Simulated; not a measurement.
# Calculated records

```
! title: Ru(0001) + 3 layers Pd(111) / 4.0 Å vacuum / Ru(0001) under bias
! method: plane-wave DFT, PBE, PAW files; density and current solved under bias between two reservoirs (Landauer), atoms on ideal sites; PAW set soft_1 (and 1 further level or step)
! program: unnamed code
! settings of one run: cutoff 420 eV, 8×8×1 k-mesh, Fermi-Dirac occupations, smearing width 0.1 eV, lead face Ru(0001), overlayer Pd(111), overlayer layers 3, gap 4 A, plane to plane, PAW set soft 1
! cost: 2 runs, 35 min in all on 4 threads of Arm Neoverse V2, shared host (the runs of this entry)
! notes: The program’s warnings: xc potential rough in thin density. On every other k-point the current differs by up to 6.8 % (at -1 V), a sign, though no proof, that the mesh serves.
! conductance at 0 V: 2.9e14 S/m²
! current density at -1 V: -2.07e14 A/m²
! current density at -0.5 V: -1.23e14 A/m²
! current density at 0.5 V: 1.15e14 A/m²
! current density at 1 V: 2.03e14 A/m²
! voltage drop at 1 V: 0.823 V
CELL_PARAMETERS angstrom
2.70580 0.00000 0.00000
-1.35290 2.34329 0.00000
0.00000 0.00000 71.97287
ATOMIC_POSITIONS crystal
Ru 0.33333 0.66667 0.09726
Ru 0.66667 0.33333 0.12701
Ru 0.33333 0.66667 0.15675
Ru 0.66667 0.33333 0.18650
Ru 0.33333 0.66667 0.21625
Ru 0.66667 0.33333 0.24599
Ru 0.33333 0.66667 0.27574
Ru 0.66667 0.33333 0.30549
Ru 0.33333 0.66667 0.33523
Ru 0.66667 0.33333 0.36498
Ru 0.33333 0.66667 0.39473
Ru 0.66667 0.33333 0.42447
Pd 0.00000 0.00000 0.45547
Pd 0.33333 0.66667 0.48771
Pd 0.66667 0.33333 0.51995
Ru 0.33333 0.66667 0.57553
Ru 0.66667 0.33333 0.60527
Ru 0.33333 0.66667 0.63502
Ru 0.66667 0.33333 0.66477
Ru 0.33333 0.66667 0.69451
Ru 0.66667 0.33333 0.72426
Ru 0.33333 0.66667 0.75401
Ru 0.66667 0.33333 0.78375
Ru 0.33333 0.66667 0.81350
Ru 0.66667 0.33333 0.84325
Ru 0.33333 0.66667 0.87299
Ru 0.66667 0.33333 0.90274
```

[Logs are printed without paths, hosts, clocks, repeated set-up lines and the standing remarks that a program may print on its own settings, such as how far it seeks lower states.]

[Hosts, paths, dates, database ids (printed as entryN), source tags and the programs' standing remarks are cut or masked in the printed files.]
